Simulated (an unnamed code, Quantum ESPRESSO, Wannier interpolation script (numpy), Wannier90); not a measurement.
## 1 ML Fe on Ta(001), 1 substrate layers: intrinsic Hall effects

Wanted: a Wannier model of 1 ML Fe on Ta(001), 1 substrate layers with spin–orbit coupling, checked against the run, and its Hall response.

Program: the unnamed code. Level of theory: PBE, plane waves, spinors with spin–orbit coupling; Wannier interpolation. Results are calculated unless marked as measured.

## Step 1: The structure

The cell holds 2 atoms: 1 Ta and 1 Fe. Its edges and angles: a = 3.303 Å, b = 3.303 Å, c = 15.335 Å, α = 90.0°, β = 90.0°, γ = 90.0°. pseudomorphic film on a typed substrate lattice, hard-sphere layer spacings, unrelaxed, 14 A of vacuum. Vacuum lies along c.

As a file:

```cif
data_structure
_symmetry_space_group_name_H-M 'P 1'
_symmetry_Int_Tables_number 1
_cell_length_a 3.3026
_cell_length_b 3.3026
_cell_length_c 15.3353
_cell_angle_alpha 90.000
_cell_angle_beta 90.000
_cell_angle_gamma 90.000
_cell_volume 167.26
loop_
_atom_site_label
_atom_site_type_symbol
_atom_site_fract_x
_atom_site_fract_y
_atom_site_fract_z
_atom_site_occupancy
Ta1 Ta 0.00000 0.00000 0.45646 1
Fe2 Fe 0.50000 0.50000 0.54354 1
```

 

## Step 2: Self-consistent run

Anomalous and spin Hall currents need spin–orbit coupling here, so the states are spinors from the start. The run fixes the density and the energy scale for the windows of the Wannier step. With the coupling on, the direction of the moments lowers the symmetry and decides which components may be finite. A path through the zone is solved too, as a test for the model.

Starting order: parallel moments, majority spin along (0.00, 0.00, 1.00).

Contents of input.yaml:

```yaml
crystal:
  lattice:
    - [3.30256, 0.0, 0.0]
    - [0.0, 3.30256, 0.0]
    - [0.0, 0.0, 15.33526]
  atoms:
    - { symbol: Ta, position: [0.0, 0.0, 0.456464] }
    - { symbol: Fe, position: [0.5, 0.5, 0.543536], spin: 2.8, spin_axis: [0.0, 0.0, 1.0] }
kpoints:
  mp_grid: { grid: [6, 6, 1] }
  band_path:
    path: [[0.0, 0.0, 0.0], [0.0, 0.5, 0.0], [0.5, 0.5, 0.0], [0.0, 0.0, 0.0]]
    npoints: 15
scf:
  occupations: { method: gaussian, width: 0.15 }
  n_extra_bands: 25
  max_iter: 120
hamiltonian:
  xc: pbe
  pseudopotentials: { kind: nc_fr }
magnetization:
  noncollinear: true
  spin_orbit: true
basis:
  ecutwfc: 980.0
  xc_grid: 4
output:
  write_bands: true
  eigenvalues: true
checkpoint:
  write: ck
```

On the command line:

```console
$ dft run input.yaml --threads 2 --pin off --max-ram 6144MiB --backend cpu --events-out ev --progress --plain --runs-dir out
```

Numbers of over 12 decimals in the logs are rounded to 6 here.

The program printed:

```text
Warning: basis.ecutwfc = 980 eV is below the records' recommended 1224.512381 eV, and the density's cutoff is lower with it unless basis.ecutrho_ratio is high enough to keep the records' density cutoff: compare with a run at a higher cutoff
scf.n_extra_bands = 25 over 29 filled bands (N_el = 29.0): the run solves 54 bands
Engine: dft, aarch64-unknown-linux-gnu
Pseudopotentials: kind: nc_fr
Pseudopotential: Ta, nc_fr, valence charge 13, recommended cutoff 789.130201 eV (normal), Ta.nc_fr.paw (PseudoDojo's, or run here from an input of PseudoDojo's: the run reads no file of this project's for it)
Pseudopotential: Fe, nc_fr, valence charge 16, recommended cutoff 1224.512381 eV (normal), Fe.nc_fr.paw (PseudoDojo's, or run here from an input of PseudoDojo's: the run reads no file of this project's for it)
Functional definition: PBE
  parameter kappa = 0.804
  parameter beta = 0.066725
  exchange = pbe_x(kappa = kappa, mu = beta*pi^2/3)
  correlation = pbe_c(beta = beta)
Crystal: 2 atoms, lattice volume = 167.260 Å³
Basis set: ecut = 980 eV, 11691 PW (Γ), exchange–correlation on 144×144×640 points (64 copies of the dense FFT grid, shifted against one another)
Bands: 54, of which v1, the nominal top of the filled ones, is band 29 counted from 1 (28 counted from 0)
Symmetry: 4 space group operations + 4 with time reversal
Magnetic group: BNS 99.167 (UNI 827), of the structure as read, at distance tolerance 5.5e-5 Å
k-points: 10 of 36 (time reversal used)
Projection manifold: j_resolved (fully-relativistic pseudo-atomic orbitals)
Non-local potential: Ta, projectors of the file, l = 0: 2, l = 1: 4, l = 2: 4, l = 3: 4
Non-local potential: Fe, projectors of the file, l = 0: 2, l = 1: 4, l = 2: 4
Initial density: superposition of atomic densities (neutral atoms: chi_scale 0, normalization atom)
Starting moments: Σ|m| = 2.8 μB on 1 of 2 sites
Initial wavefunctions: pseudopotential atomic-orbital guess
Functional: x = pbe(κ = 0.804, μ = 0.219515), c = pbe(β = 0.066725)
SCF iter   1: F=—  HF=-5184.470544 eV  |F-HF|=—  |Δ(HF+E_count)|=         —  Δρ=1.18e-1  dr2=4.87e1  dr2_m=4.05e0  ethr=3.10e-3  |M|=8.59e-1 ∫|m|=1.25e0 μB  |m|>n=1.3e-1 m-floor=1.3e-1 τ_xc=0.0e0 mc-row=1.3e-1  β_m=0.30  ⟨swp⟩=11.1  Hψ=3717  notcnv=0  defer=76
preconditioner: auto → none  [metal: Δε(μ)=0.053 eV  Ē_g=8.275 eV  σ=0.150 eV  W_gap=0.20  n_scr=20 (ndim 8)  ℏωp=10.4 eV  f_vac=0.634  D(μ)=3.04/eV (n_scr^D=8)  sad-step TF]
SCF iter   2: F=—  HF=-5186.617718 eV  |F-HF|=—  |Δ(HF+E_count)|=    2.15e0  Δρ=2.06e-1  dr2=1.10e2  dr2_m=1.04e0  ethr=3.10e-3  |M|=1.35e0 ∫|m|=2.38e0 μB  |m|>n=5.3e-2 m-floor=5.3e-2 τ_xc=5.2e-4 mc-row=5.3e-2 uncertified=36  β_m=0.30  ⟨swp⟩=4.0  Hψ=1226  notcnv=0  defer=153
SCF iter   3: F=—  HF=-5181.293408 eV  |F-HF|=—  |Δ(HF+E_count)|=    5.32e0  Δρ=3.31e-2  dr2=2.41e0  dr2_m=4.20e-1  ethr=3.10e-3  |M|=1.38e0 ∫|m|=2.31e0 μB  |m|>n=8.3e-2 m-floor=8.3e-2 τ_xc=2.8e-3 mc-row=8.3e-2 uncertified=62  β_m=0.30  ⟨swp⟩=3.4  Hψ=1157  notcnv=0  defer=157
SCF iter   4: F=—  HF=-5181.251097 eV  |F-HF|=—  |Δ(HF+E_count)|=   4.23e-2  Δρ=3.18e-2  dr2=3.31e0  dr2_m=3.87e-1  ethr=3.10e-3  |M|=1.98e0 ∫|m|=2.98e0 μB  |m|>n=5.7e-2 m-floor=5.7e-2 τ_xc=5.2e-3 mc-row=5.7e-2 uncertified=206  β_m=1.00  ⟨swp⟩=2.9  Hψ=781  notcnv=0  defer=146
SCF iter   5: F=—  HF=-5181.383248 eV  |F-HF|=—  |Δ(HF+E_count)|=   1.32e-1  Δρ=2.27e-2  dr2=2.51e0  dr2_m=5.76e-2  ethr=3.10e-3  |M|=1.58e0 ∫|m|=2.97e0 μB  |m|>n=5.9e-2 m-floor=5.9e-2 τ_xc=1.0e-2 mc-row=5.9e-2 uncertified=428  β_m=0.30  ⟨swp⟩=2.3  Hψ=611  notcnv=0  defer=146
SCF iter   6: F=—  HF=-5181.300224 eV  |F-HF|=—  |Δ(HF+E_count)|=   8.30e-2  Δρ=1.20e-2  dr2=1.67e-2  dr2_m=5.51e-2  ethr=3.10e-3  |M|=1.80e0 ∫|m|=3.32e0 μB  |m|>n=4.1e-2 m-floor=4.1e-2 τ_xc=1.2e-2 mc-row=4.1e-2 uncertified=1820  β_m=1.00  ⟨swp⟩=1.0  Hψ=630  notcnv=0  defer=146
SCF iter   7: F=—  HF=-5181.339168 eV  |F-HF|=—  |Δ(HF+E_count)|=   3.89e-2  Δρ=7.26e-3  dr2=1.99e-2  dr2_m=2.05e-2  ethr=5.75e-5  |M|=1.77e0 ∫|m|=3.58e0 μB  |m|>n=3.2e-2 m-floor=3.2e-2 τ_xc=1.7e-2 mc-row=3.2e-2 uncertified=21111  β_m=1.00  ⟨swp⟩=2.0  Hψ=693  notcnv=0  defer=147
SCF iter   8: F=—  HF=-5181.351291 eV  |F-HF|=—  |Δ(HF+E_count)|=   1.21e-2  Δρ=5.68e-3  dr2=3.20e-2  dr2_m=1.26e-2  ethr=5.75e-5  |M|=1.76e0 ∫|m|=3.78e0 μB  |m|>n=0.0e0 m-floor=0.0e0 τ_xc=2.0e-2 mc-row=0.0e0 uncertified=18491  β_m=1.00  ⟨swp⟩=2.0  Hψ=552  notcnv=0  defer=151
SCF iter   9: F=—  HF=-5181.355618 eV  |F-HF|=—  |Δ(HF+E_count)|=   4.33e-3  Δρ=1.90e-3  dr2=9.40e-3  dr2_m=6.70e-4  ethr=5.75e-5  |M|=1.70e0 ∫|m|=3.83e0 μB  |m|>n=1.4e-5 m-floor=1.4e-5 τ_xc=2.2e-2 mc-row=1.4e-5 uncertified=10658  β_m=0.30  ⟨swp⟩=1.6  Hψ=568  notcnv=0  defer=150
SCF iter  10: F=—  HF=-5181.355807 eV  |F-HF|=—  |Δ(HF+E_count)|=   1.89e-4  Δρ=1.74e-3  dr2=7.15e-4  dr2_m=1.27e-3  ethr=3.24e-5  |M|=1.71e0 ∫|m|=3.87e0 μB  |m|>n=5.9e-4 m-floor=6.1e-4 τ_xc=2.4e-2 mc-row=6.1e-4 uncertified=16545  β_m=1.00  ⟨swp⟩=1.3  Hψ=481  notcnv=0  defer=150
[...]
SCF iter  19: F=—  HF=-5181.358066 eV  |F-HF|=—  |Δ(HF+E_count)|=   2.31e-5  Δρ=9.74e-5  dr2=9.35e-6  dr2_m=1.03e-5  ethr=1.13e-8  |M|=1.63e0 ∫|m|=4.00e0 μB  |m|>n=0.0e0 m-floor=0.0e0 τ_xc=3.4e-2 mc-row=0.0e0 uncertified=4695  β_m=0.30  ⟨swp⟩=2.3  Hψ=716  notcnv=0  defer=150
Mixer restart at iter 19: flushing history
spin-set hold released at iteration 19 (settled: charge residual and site-moment steps within their bounds): the magnetisation degrees of freedom join the quasi-Newton model from the next iteration; the mixer history was flushed
SCF iter  20: F=—  HF=-5181.358085 eV  |F-HF|=—  |Δ(HF+E_count)|=   1.88e-5  Δρ=3.30e-4  dr2=3.83e-4  dr2_m=2.68e-5  ethr=1.13e-8  |M|=1.63e0 ∫|m|=3.99e0 μB  |m|>n=0.0e0 m-floor=0.0e0 τ_xc=3.4e-2 mc-row=0.0e0 uncertified=3708  β_m=0.19  ⟨swp⟩=3.0  Hψ=820  notcnv=0  defer=150  recentre
SCF iter  21: F=—  HF=-5181.358074 eV  |F-HF|=—  |Δ(HF+E_count)|=   1.17e-5  Δρ=1.35e-4  dr2=7.08e-5  dr2_m=1.05e-5  ethr=1.13e-8  |M|=1.63e0 ∫|m|=4.00e0 μB  |m|>n=0.0e0 m-floor=0.0e0 τ_xc=3.4e-2 mc-row=0.0e0 uncertified=3871  β_m=0.07  ⟨swp⟩=3.0  Hψ=889  notcnv=0  defer=150
SCF iter  22: F=—  HF=-5181.358080 eV  |F-HF|=—  |Δ(HF+E_count)|=   6.84e-6  Δρ=6.75e-5  dr2=3.85e-7  dr2_m=4.28e-6  ethr=1.13e-8  |M|=1.63e0 ∫|m|=4.00e0 μB  |m|>n=0.0e0 m-floor=0.0e0 τ_xc=3.5e-2 mc-row=0.0e0 uncertified=3110  β_m=0.09  ⟨swp⟩=2.0  Hψ=556  notcnv=0  defer=150
SCF iter  23: F=—  HF=-5181.358089 eV  |F-HF|=—  |Δ(HF+E_count)|=   8.68e-6  Δρ=4.28e-5  dr2=1.71e-7  dr2_m=1.16e-6  ethr=1.33e-9  |M|=1.63e0 ∫|m|=4.00e0 μB  |m|>n=0.0e0 m-floor=0.0e0 τ_xc=3.6e-2 mc-row=0.0e0 uncertified=181040  β_m=0.27  ⟨swp⟩=3.0  Hψ=852  notcnv=0  defer=150
SCF iter  24: F=—  HF=-5181.358092 eV  |F-HF|=—  |Δ(HF+E_count)|=   3.11e-6  Δρ=2.54e-5  dr2=2.89e-7  dr2_m=3.09e-7  ethr=3.45e-10  |M|=1.63e0 ∫|m|=4.00e0 μB  |m|>n=0.0e0 m-floor=0.0e0 τ_xc=3.7e-2 mc-row=0.0e0 uncertified=207372  β_m=0.42  ⟨swp⟩=19.4  Hψ=3980  notcnv=0
SCF iter  25: F=—  HF=-5181.358093 eV  |F-HF|=—  |Δ(HF+E_count)|=   5.27e-7  Δρ=1.89e-5  dr2=2.74e-7  dr2_m=2.02e-7  ethr=5.91e-10  |M|=1.62e0 ∫|m|=4.01e0 μB  |m|>n=0.0e0 m-floor=0.0e0 τ_xc=3.7e-2 mc-row=0.0e0 uncertified=176909  β_m=0.71  ⟨swp⟩=2.5  Hψ=681  notcnv=0
SCF iter  26: F=—  HF=-5181.358093 eV  |F-HF|=—  |Δ(HF+E_count)|=   4.97e-7  Δρ=7.84e-6  dr2=2.29e-7  dr2_m=2.94e-8  ethr=5.91e-10  |M|=1.62e0 ∫|m|=4.01e0 μB  |m|>n=0.0e0 m-floor=0.0e0 τ_xc=3.7e-2 mc-row=0.0e0 uncertified=160524  β_m=0.67  ⟨swp⟩=2.4  Hψ=695  notcnv=0
SCF iter  27: F=-5181.358093 eV  HF=-5181.358093 eV  |F-HF|=4.88e-8  |Δ(HF+E_count)|=   1.81e-8  Δρ=4.59e-6  dr2=6.18e-8  dr2_m=5.66e-9  ethr=3.45e-10  |M|=1.62e0 ∫|m|=4.01e0 μB  |m|>n=0.0e0 m-floor=0.0e0 τ_xc=3.7e-2 mc-row=0.0e0 uncertified=170548  ⟨swp⟩=4.1  Hψ=1623  notcnv=0
SCF 1 converged in 27 iterations: F = -5181.358093 eV  dr2 = 6.18e-8
NSCF: frozen V_eff on 46 k-points
SCF converged after 27 iterations
Magnetization: |M| = 1.6230 μB,  M = (-0.0000, +0.0000, +1.6230) μB
Absolute magnetization: 4.0063 μB (∫|m|)
  site 0: m = (-0.0000, -0.0000, -0.6493) μB, |m| = 0.6493 μB  (R = 1.11 Å)
  site 1: m = (-0.0000, +0.0000, +2.6494) μB, |m| = 2.6494 μB  (R = 1.11 Å)
Free energy (F): -5181.358093 eV
Harris-Foulkes:  -5181.358093 eV  (|F-HF|=4.88e-8)
Internal energy: -5181.316868 eV  (E = F + TS)
E sigma→0 (E₀):  -5181.337481 eV
Entropy (-TS):   -0.041225 eV (-20.612 meV/atom)
Fermi energy:    0.052488 eV
--- Per-component energies (eV) ---
  E_band       = -866.867251
  E_kinetic    = 2023.898703
  E_local      = -16414.153150  (includes V_loc(G=0)·N_el)
  E_nonlocal   = -65.632148
  E_hartree    = 7171.762516
  E_xc         = -881.235248
  E_vxc        = -754.474642  (∫ρ·V_xc dr)
  E_ewald      = 2984.042459
  E_smearing   = -0.041225  (= −TS)
  E_closure    = 0.000000  (closes the sum)
  Σ components = -5181.358093   (vs F -5181.358093, Δ=0.00e0)
--- Band table (eV; the first three rows and the last of 10) ---
  k-point 0: bands = [... 25 lower, -1.1355, -0.2880, -0.2322, -0.1443, 0.0200, 0.1723, 0.4217, 0.7898, ... 21 higher]
  k-point 1: bands = [... 25 lower, -0.7515, -0.4797, -0.4210, -0.1169, 0.0561, 0.1817, 0.4055, 0.8756, ... 21 higher]
  k-point 2: bands = [... 25 lower, -0.8038, -0.8005, -0.5393, -0.3095, 0.2676, 0.4064, 0.6718, 1.3986, ... 21 higher]
  k-point 9: bands = [... 25 lower, -1.2428, -0.3739, -0.2405, 0.1795, 0.2878, 1.0638, 1.3944, 1.5062, ... 21 higher]
```

The job ended after 5.1 min (2 threads of Arm Neoverse V2, shared host; peak memory 2.2 GiB; 10 min of CPU time).

Numbers from this step:

| Quantity | Value |
| --- | --- |
| Fermi energy | 0.05249 eV |
| magnetization | 1.623 μB |

Spin moment about the atom, smooth weight 0.5 Å wide by atom:

```
atom  x (μB)  y (μB)  z (μB)  size
 Ta1    0.00    0.00   -0.59  0.59
 Fe2    0.00    0.00    2.47  2.47
```

The run ends ferrimagnetic, in the typed pattern.

The cutoff lies under the one recommended for these potentials, to save time; total energies need not be converged at it.

## Step 3: The Wannier set

Hall sums need up to millions of k-points, far too many to solve directly. Wannier functions carry the Hamiltonian from a coarse mesh to any point. States in the frozen window are kept exactly on the mesh, and the wide outer window gives the s and p orbitals states to project on.

Trial orbitals: Ta 6s, Ta 6p, Ta 5d, Fe 4s, Fe 4p and Fe 3d (36 spinor functions). The windows are counted from the Fermi energy of the run before: outer to 38.0 eV above it, frozen to 3.0 eV.

input.yaml, the sections that differ from step 2:

```yaml
kpoints:
  mp_grid: { grid: [6, 6, 1] }
checkpoint:
  read: ck
  post_process_only: true
output:
  wannier:
    kmesh: [4, 4, 1]
    projections:
      - { species: Ta, l: s, shell: 6 }
      - { species: Ta, l: p, shell: 6 }
      - { species: Ta, l: d, shell: 5 }
      - { species: Fe, l: s, shell: 4 }
      - { species: Fe, l: p, shell: 4 }
      - { species: Fe, l: d, shell: 3 }
    seedname: w
    disentanglement: { window: [-6.12, 38.05], frozen_window: [-6.12, 3.05] }
# crystal, scf, hamiltonian, magnetization, basis: as in step 2
```

The program printed:

```text
[...]
Ta: the file doesn't list 6p, so it is added from the neutral free atom
Fe: the file doesn't list 4p, so it is added from the neutral free atom
[...]
Crystal: 2 atoms, lattice volume = 167.260 Å³
Basis set: ecut = 980 eV, 11691 PW (Γ), exchange–correlation on 144×144×640 points (64 copies of the dense FFT grid, shifted against one another)
Bands: 54, of which v1, the nominal top of the filled ones, is band 29 counted from 1 (28 counted from 0)
Symmetry: 4 space group operations + 4 with time reversal
[...]
k-points: 10 of 36 (time reversal used)
Projection manifold: j_resolved (fully-relativistic pseudo-atomic orbitals)
[...]
Stability of the state it starts from, as read at its close in the noncollinear treatment: not read negative (Ritz values of 1 − χ₀K, real part plus size of imaginary part, from 0.29 to 0.45, by its mixing steps under the symmetry group of the SCF that read it)
Starting moments: Σ|m| = 2.8 μB on 1 of 2 sites; this step starts from the density that it was given
[...]
NSCF: frozen V_eff on 10 k-points
SCF 1: post-processed at a frozen density
[...]
WARN: eigensolver did not converge (k=6): 2 band(s) unlocked after 2 eigensolves, warm-restarted (20 sweeps on the last) at ethr=3.30e-12 eV (storage-precision floor; scheduled 1.00e-12 eV) (lowest unlocked band 52, counted from 0; max residual 5.09e-4 eV among the unlocked bands, 5.09e-4 eV over every band; other slots of this pass that fall short are told together in one closing line; warning suppressed until the next SCF loop or pass starts)
the Wannier pass solved 7 of the 16 points of its mesh, and has the states at the others by symmetry: states obtained by the crystal's operations at points that were solved too leave a residual of 2.72e-13 eV (read by the count's bands and the next), within 1.67e-5 eV
[...]
post-processed at a frozen density (a non-self-consistent diagonalisation pass)
Frozen density: held to its close (this run's Kohn–Sham map moves it by 1.005 times the closing residual that it is held to, a close tighter than 2.5e-8 e/Å³ being held as that figure; up to 4 times is held)
Magnetization: |M| = 1.6230 μB,  M = (-0.0000, +0.0000, +1.6230) μB
Absolute magnetization: 4.0063 μB (∫|m|)
  site 0: m = (-0.0000, -0.0000, -0.6493) μB, |m| = 0.6493 μB  (R = 1.11 Å)
  site 1: m = (+0.0000, +0.0000, +2.6494) μB, |m| = 2.6494 μB  (R = 1.11 Å)
Free energy (F): -5181.358093 eV
[...]
Internal energy: -5181.316868 eV  (E = F + TS)
E sigma→0 (E₀):  -5181.337481 eV
Entropy (-TS):   -0.041225 eV (-20.612 meV/atom)
Fermi energy:    0.052488 eV
[...]
--- Band table (eV; the first three rows and the last of 10) ---
  k-point 0: bands = [... 25 lower, -1.1355, -0.2880, -0.2322, -0.1443, 0.0200, 0.1723, 0.4217, 0.7898, ... 21 higher]
  k-point 1: bands = [... 25 lower, -0.7515, -0.4797, -0.4210, -0.1169, 0.0561, 0.1817, 0.4055, 0.8756, ... 21 higher]
  k-point 2: bands = [... 25 lower, -0.8038, -0.8005, -0.5393, -0.3095, 0.2676, 0.4064, 0.6718, 1.3986, ... 21 higher]
  k-point 9: bands = [... 25 lower, -1.2428, -0.3739, -0.2405, 0.1795, 0.2878, 1.0638, 1.3944, 1.5062, ... 21 higher]
```

The job ended after 9 min (2 threads; peak memory 3.6 GiB).

The run warns that some states missed the solver's threshold; the test on the path below shows whether that reached the model.

The run wrote the overlaps, projections and energies for the next step.

(Part 1 of 3 ends here.)

[Logs and program files are shortened in this print: banners, set-up blocks, solver, clock and traceback lines can be left out without a mark of their own.]

[Logs are printed without paths, hosts, clocks, repeated set-up lines and the standing remarks that a program may print on its own settings, such as how far it seeks lower states.]

[Hosts, paths, dates, database ids (printed as entryN), source tags and the programs' standing remarks are cut or masked in the printed files.]

[Where a cell is said to come from a database of computed structures, the database is the Materials Project.]

[Lattice constants of own cells that a recipe calls measured were typed without a cited source.]

[This study's Quantum ESPRESSO runs used version 7.5.]
